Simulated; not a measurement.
## Doping InPd (Pm-3m) with electrons and holes

Wanted: the effect of band filling on phonon scattering in InPd (Pm-3m).

Main program and level: unnamed code; DFT PBE, scalar-relativistic, plane waves, PAW; PAW set soft_1.

## 1. Starting point

Symmetry: Pm-3m, No. 221, cubic system. The conventional cell has a = 3.272 Å, b = 3.272 Å, c = 3.272 Å, α = 90.00°, β = 90.00°, γ = 90.00°. Nearest to In lie 8 Pd at 2.83 Å. Nearest to Pd lie 8 In at 2.83 Å. Farther neighbours are not listed.

## 2. Relaxing cell and atoms

Lattice constant and positions set the bands and the force constants, so the cell is relaxed first.

input.yaml reads:

```yaml
crystal:
  lattice:
    - [3.27188478, 0.0, 0.0]
    - [0.0, 3.27188478, 0.0]
    - [0.0, 0.0, 3.27188478]
  atoms:
    - { symbol: In, position: [0.0, 0.0, 0.0] }
    - { symbol: Pd, position: [0.5, 0.5, 0.5] }
kpoints:
  mp_grid: { grid: [10, 10, 10] }
hamiltonian:
  xc: pbe
  pseudopotentials: { kind: paw, paw: { folder: soft_1 } }
scf:
  occupations: { method: gaussian, width: 0.1 }
output:
  forces: true
  stress: true
  eigenvalues: true
  write_density: true
  write_potential: true
  elf: true
  volumetric_format: npy
relax:
  adjacent_minimum: "off"
  f_tol: 0.005
  max_steps: 80
  cell: { stress_tol: 0.05 }
```

The run is started by

```
dft run input.yaml --threads 4 --pin off --max-ram 12288MiB --backend cpu --events-out ev --progress --plain --runs-dir out
```

Numbers of over 12 decimals in the logs are rounded to 6 here.

What it wrote:

```text
[the first part of the log is left out]
  E_hartree    = 1214.632649
  E_xc         = -281.713356
  E_vxc        = -265.059465  (∫ρ·V_xc dr)
  E_paw        = -8022.204751  (= ΣΔE_a)
  E_vpaw       = -706.957974  (= ΣTr[D̂ρ^β])
  E_aug_tail   = 0.000401  (compensation charges beyond the density's cutoff)
  E_ewald      = -3861.785681
  E_smearing   = -0.004853  (= −TS)
  E_closure    = 0.000000  (closes the sum)
  Σ components = -12571.798678   (vs F -12571.798678, Δ=0.00e0)
--- Forces (eV/Å), atoms counted from 1 ---
  atom   1  In    -0.00000000    -0.00000000     0.00000000
  atom   2  Pd     0.00000000     0.00000000     0.00000000
  max |Σ_I F_I| component: 3.73e-29 eV/Å
--- Stress (GPa, compression-positive) ---
       -0.020703       0.000000       0.000000
        0.000000      -0.020703      -0.000000
        0.000000      -0.000000      -0.020703
  P = ⅓ Tr σ = -0.0207 GPa (-0.207 kbar)
--- Band table (eV; the first three rows and the last of 56) ---
  k-point 0: bands = ["-68.4067", "-34.1485", "-34.1485", "-34.1485", "1.1734", "1.1734", "1.5458", "1.5458", "1.5458", "6.2494", "12.3669", "12.3669", "13.8288", "13.8288", "13.8288", "20.2118", "20.2118", "20.2118", "25.0604", "26.3922"]
  k-point 1: bands = ["-68.4066", "-34.1511", "-34.1483", "-34.1483", "1.1782", "1.2043", "1.5364", "1.5364", "1.5485", "6.4039", "12.3698", "12.3916", "13.7191", "13.7191", "13.8228", "19.1602", "20.5143", "20.5143", "25.4700", "26.3450"]
  k-point 2: bands = ["-68.4063", "-34.1581", "-34.1478", "-34.1478", "1.1908", "1.2849", "1.5120", "1.5120", "1.5557", "6.8653", "12.3776", "12.3959", "13.4592", "13.4592", "13.8072", "17.3301", "21.3508", "21.3508", "25.6646", "26.2129"]
  k-point 55: bands = ["-68.4030", "-34.1712", "-34.1712", "-34.1712", "1.2986", "1.2986", "1.2986", "1.7390", "1.7390", "11.3699", "11.3699", "11.3699", "14.4142", "14.4142", "15.8405", "19.7914", "19.7914", "19.7914", "20.3046", "20.3046"]
--- Relaxed structure (4 steps of the walk, 3 accepted, 1 SCFs on fresh bases) ---
  F+E_penalty+E_count = -12571.79867758 eV   max|allowed force component| = 1.920e-29 eV/Å   (the final SCF, on the basis selected at the relaxed cell)
  cell:  # Å, volume = 36.1852 Å³
    - [3.307579, 0, 0]
    - [0, 3.307579, 0]
    - [0, 0, 3.307579]
  atoms:
    - { symbol: In, position: [0, 0, 0] }
    - { symbol: Pd, position: [0.500000, 0.500000, 0.500000] }
```

It took 2.8 s on 4 threads of Intel Xeon Platinum 8488C (Sapphire Rapids), shared host; peak memory 0.5 GiB.

Relaxation path:

```tsv
step	energy less that of the first step (eV)	largest force component (eV/Å)	pressure (GPa)	volume (Å³)
1	0.0000	0.0000	3.87	35.03
2	0.0067	0.0000	-3.93	37.69
3	-0.0129	0.0000	-0.34	36.30
4	-0.0131	0.0000	-0.01	36.19
5	-0.0134	0.0000	-0.02	36.19
```

The log counts 1 steps on a newly chosen plane-wave basis, not all of them marked here; energy and pressure can jump at such steps. Relaxation step 2 was tried and not accepted.

```tsv
conventional cell, symmetrised	before	after	change
a (Å)	3.272	3.308	+1.1 %
b (Å)	3.272	3.308	+1.1 %
c (Å)	3.272	3.308	+1.1 %
volume (Å³/atom)	17.51	18.09	+3.3 %
```

The relaxed structure:

```
In Pd
1.0
     3.30758    0.00000    0.00000
     0.00000    3.30758    0.00000
     0.00000    0.00000    3.30758
In Pd
1 1
Direct
  0.00000 0.00000 0.00000
  0.50000 0.50000 0.50000
```

This step gave:

```
pressure          : -0.02070 GPa
volume per atom   : 18.09 Å³/atom
metallic on mesh  : yes
gap on the k-mesh : 0 eV
```

Electrostatic potential energy in the ac plane at fractional y = 0.000, with atoms of In within 0.2 Å of it. With pseudopotentials it is smooth inside the atoms' cores, unlike the true potential.

Ten even steps from '_' (-23 eV) to '@' (18 eV):
```
________::++%%@@@@@@@@%%++::______
______..--**%%@@@@@@@@%%**--..____
____..::++##@@@@@@@@@@@@##++::..__
::::--++##%%@@@@@@@@@@@@%%##++--::
++++**##%%@@@@@@@@@@@@@@@@%%##**++
%%%%%%@@@@@@@@@@@@@@@@@@@@@@@@%%%%
@@@@@@@@@@@@@@@@@@@@@@@@@@@@@@@@@@
@@@@@@@@@@@@@@@@@@@@@@@@@@@@@@@@@@
@@@@@@@@@@@@@@@@@@@@@@@@@@@@@@@@@@
@@@@@@@@@@@@@@@@@@@@@@@@@@@@@@@@@@
%%%%%%@@@@@@@@@@@@@@@@@@@@@@@@%%%%
++++**##%%@@@@@@@@@@@@@@@@%%##**++
::::--++##%%@@@@@@@@@@@@%%##++--::
____..::++##@@@@@@@@@@@@##++::..__
______..--**%%@@@@@@@@%%**--..____
________::++%%@@@@@@@@%%++::______
________::++%%@@@@@@@@%%++::______
```
Columns run along a (3.3 Å; values clipped at the 3rd and 97th percentile), rows up along c (3.3 Å). Atoms in or near the plane, at fractional coordinates: In at (0.00, 0.00).

Valence density in the ac plane at fractional y = 0.000, with atoms of In within 0.2 Å of it. It is the smooth field of the valence electrons, not physical close to the nuclei.

Ten even steps from '_' (0 e/Å³) to '@' (11 e/Å³):
```
%%##++--..________________..--++##
**++--::____________________::--++
----::________________________::--
....____________________________..
__________________________________
__________________________________
__________________________________
__________________________________
__________________________________
__________________________________
__________________________________
__________________________________
....____________________________..
----::________________________::--
**++--::____________________::--++
%%##++--..________________..--++##
@@%%**--..________________..--**%%
```
Columns run along a (3.3 Å), rows up along c (3.3 Å). Atoms in or near the plane, at fractional coordinates: In at (0.00, 0.00).

ELF in the ac plane at fractional y = 0.000, with atoms of In within 0.2 Å of it. It is the smooth field of the valence electrons, not physical close to the nuclei.

Ten even steps from '0' (0.00) to '9' (0.26):
```
00148878998788410
01379879999789731
44798789999878974
88987899999987898
88878999889998788
77789998888999877
88999987777899998
99999887667889999
99999887667889999
88999987777899998
77789998888999877
88878999889998788
88987899999987898
44798789999878974
01379879999789731
00148878998788410
00048878998788400
```
Columns run along a (3.3 Å), rows up along c (3.3 Å). Atoms in or near the plane, at fractional coordinates: In at (0.00, 0.00).

The largest force is now zero by symmetry and the largest stress component 0.021 GPa, small enough for phonons.

(Continued in part 2 of 5.)

[Logs are printed without paths, hosts, clocks, repeated set-up lines and the standing remarks that a program may print on its own settings, such as how far it seeks lower states.]

[Hosts, paths, dates, database ids (printed as entryN), source tags and the programs' standing remarks are cut or masked in the printed files.]
